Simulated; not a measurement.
# (PbS)2(AgBr)2 [001] superlattice, started as rocksalt type: phonon inputs changed, part 2 of 2

Aim: a phonon run on (PbS)2(AgBr)2 [001] superlattice, started as rocksalt type at the usual settings, then tests of other inputs against it.

DFT PBEsol, scalar-relativistic, plane waves, PAW.

So far: Set-up; Modes at Γ.

The structure was built from a prototype and need not be the compound's stable phase.

In doubt: the program warns that the response may not be converged on this k-mesh (step 2), which bears on the force constants and all frequencies.

## Step 2: Modes at Γ (continued)

Without the LO-TO term. Patterns of degenerate modes are one choice out of their space. The modes at Γ (shares of kinetic energy by element, %):

```tsv
mode	frequency (cm⁻¹)	symmetry	Ag %	Br %	Pb %	S %
1	0.0	acoustic	25	19	49	8
2	0.0	acoustic	25	19	49	8
3	0.0	acoustic	25	19	49	8
4	20.3	Eu	55	5	33	7
5	20.3	Eu	55	5	33	7
6	27.3	Eg	95	4	1	0
7	27.3	Eg	95	4	1	0
8	35.2	Eg	1	0	94	6
9	35.2	Eg	1	0	94	6
10	41.7	Eu	16	66	11	8
11	41.7	Eu	16	66	11	8
12	56.5	A1g	25	10	62	2
13	81.4	Eg	3	83	1	13
14	81.4	Eg	3	83	1	13
15	89.0	A1g	61	0	31	7
16	89.7	A2u	27	23	49	1
17	90.5	Eu	3	10	8	78
18	90.5	Eu	3	10	8	78
19	108.1	Eg	2	13	5	81
20	108.1	Eg	2	13	5	81
21	111.7	A2u	43	57	0	0
22	143.9	A1g	4	89	6	1
23	217.3	A1g	10	0	0	90
24	229.2	A2u	5	2	2	92
```

Displacements in mode 5 (20.3 cm⁻¹), the largest set to 1:
```
Ag1  1.00  0.04  0.00
Ag2  1.00  0.04  0.00
Br3  0.35  0.01  0.00
Br4  0.35  0.01  0.00
Pb5 -0.56 -0.02  0.00
Pb6 -0.56 -0.02  0.00
S7  -0.64 -0.02  0.00
S8  -0.64 -0.02  0.00
```

Displacements in mode 8 (35.2 cm⁻¹), the largest set to 1:
```
Ag1 -0.12  0.00  0.00
Ag2  0.12  0.00  0.00
Br3 -0.04  0.00  0.00
Br4  0.04  0.00  0.00
Pb5 -1.00  0.00  0.00
Pb6  1.00  0.00  0.00
S7  -0.63  0.00  0.00
S8   0.63  0.00  0.00
```

Before it was imposed, the acoustic sum rule was missed by 1.8e-4 eV/Å² and the charge sum rule by 0.076 e. The charge miss is large and points to the mesh or the basis. The lowest optical mode is real, 20.3 cm⁻¹.

The log warns of the k mesh: “the force constants stand on the 8×8×2 k-mesh, whose period is 9.26 times the interband length at k = (0.0000, 0.3750, 0.0000), direct gap 1.396 eV, under 14: take them and everything formed from them as unconverged”.

## Step 3: Test: one atom moved

The change under test: one atom moved. Away from rest the second derivatives are not those of a minimum. Against the base run the input also has no field response, no Raman tensors and a cap on SCF iterations.

File input.yaml:

```yaml
crystal:
  lattice:
    - [2.9381894694, 2.9381894694, 0.0]
    - [-2.9381894694, 2.9381894694, 0.0]
    - [0.0, 0.0, 11.2397494631]
  atoms:
    - { symbol: Ag, position: [0.0136138259, -0.0136138259, 0.4819464659] }
    - { symbol: Ag, position: [0.5, 0.5, 0.7680535341] }
    - { symbol: Br, position: [0.5, 0.5, 0.5223717525] }
    - { symbol: Br, position: [1.0, 0.0, 0.7276282475] }
    - { symbol: Pb, position: [0.0, 0.0, -0.0017343119] }
    - { symbol: Pb, position: [0.5, 0.5, 0.2517343119] }
    - { symbol: S, position: [0.5, 0.5, -0.0083080665] }
    - { symbol: S, position: [1.0, 0.0, 0.2583080665] }
kpoints:
  mp_grid: { grid: [8, 8, 2] }
hamiltonian:
  xc: pbesol
scf:
  occupations: { method: fixed }
  max_iter: 90
output:
  eigenvalues: true
phonons:
  method: dfpt
```

On the command line:

```console
$ dft run input.yaml --threads 4 --pin off --max-ram 14336MiB --backend cpu --events-out ev --progress --plain --runs-dir out
```

Numbers of over 12 decimals in the logs are rounded to 6 here.

Output:

```text
zone centre: on kpoints.mp_grid the ground state, and the responses unless they are solved on pairs of k-points, stand on 42 of the mesh's 128 k-points, reduced under 2 symmetry operations, with k and −k counted as one. Each operation leaves every solved displacement unchanged or reverses it
[...]
Crystal: 8 atoms, lattice volume = 194.065 Å³
Basis set: ecut = 420 eV, 3773 PW (Γ), exchange–correlation on 60×60×160 points (8 copies of the dense FFT grid, shifted against one another)
Bands: 56, of which v1, the nominal top of the filled ones, is band 46 counted from 1 (45 counted from 0)
Symmetry: 2 space group operations
k-points: 42 of 128 (time reversal used)
[...]
SCF iter   1: F=—  HF=-45800.470608 eV  |F-HF|=—  |Δ(HF+E_count)|=         —  Δρ=5.15e-3  dr2=7.33e-2  ethr=1.77e-3  ⟨swp⟩=4.9  Hψ=7865  notcnv=0  defer=327
[...]
SCF iter  10: F=-45800.452474 eV  HF=-45800.452474 eV  |F-HF|=1.46e-11  |Δ(HF+E_count)|=  6.55e-11  Δρ=1.45e-7  dr2=3.63e-11  ethr=1.00e-12  ⟨swp⟩=15.6  Hψ=17524  notcnv=0
SCF 1 converged in 10 iterations: F = -45800.452474 eV  dr2 = 3.63e-11
[...]
SCF converged after 10 iterations
Free energy (F): -45800.452474 eV
[...]
Internal energy: -45800.452474 eV  (E = F + TS)
E sigma→0 (E₀):  -45800.452474 eV
Fermi energy:    8.627220 eV
[...]
--- Band table (eV; the first three rows and the last of 42) ---
  k-point 0: bands = [... 42 lower, 6.7095, 6.7149, 6.9419, 7.0457, 10.6160, 11.2393, 11.9339, 12.3865, ... 6 higher]
  k-point 1: bands = [... 42 lower, 6.6522, 6.8225, 6.8341, 7.0544, 10.0297, 10.2503, 12.8219, 13.1880, ... 6 higher]
  k-point 2: bands = [... 42 lower, 6.6880, 6.9071, 7.2199, 7.6093, 10.8923, 11.3983, 11.7346, 12.1050, ... 6 higher]
  k-point 41: bands = [... 42 lower, 6.3402, 6.3631, 6.7323, 6.7377, 10.3307, 10.3348, 12.9069, 12.9078, ... 6 higher]
[...]
ASR residual: 1.201e-4 → 0.000e0 eV/Å²; symmetrization residual: 1.849e-5 eV/Å²
[...]
non-analytic LO–TO correction: not included (Born effective charges unavailable; polar crystals: no LO–TO splitting at Γ)
```

Run time: 5.9 min. Hardware: 4 threads of Arm Neoverse V1, shared host; peak memory 1.8 GiB; 23 min of CPU time.

The run finished. A setting was moved off its sound value on purpose, so it serves as a test and not as the result.

The fault put into the input: an atom off its rest position.

## Step 4: Summary of results

```yaml
highest_optical_mode_at_the_zone_centre_no_lo_to_term_base: 229 cm⁻¹
lowest_optical_zone_centre_mode_base: 20.3 cm⁻¹
```

With one atom moved the lowest optical mode at Γ goes from 20.3 to 20.3 cm⁻¹ and the highest from 229.2 to 229.0 cm⁻¹, and the result is not to be trusted. With the field response the log warns that the k mesh is coarse for the force constants too, so the frequencies may not be converged. In at least one run the field response is not settled by the k meshes in reach, so its dielectric tensor, Born charges and longitudinal modes are rough. The program warns that the Raman tensors are not converged in the k mesh, so the intensities are rough. Spin-orbit coupling is left out, which can matter for the heavy elements here. The starting cell was built on a prototype and not taken from a measurement, so the phase need not exist. These are harmonic frequencies at zero temperature: anharmonic shifts, linewidths and thermal expansion are left out.

[Logs are printed without paths, hosts, clocks, repeated set-up lines and the standing remarks that a program may print on its own settings, such as how far it seeks lower states.]

[Hosts, paths, dates, database ids (printed as entryN), source tags and the programs' standing remarks are cut or masked in the printed files.]
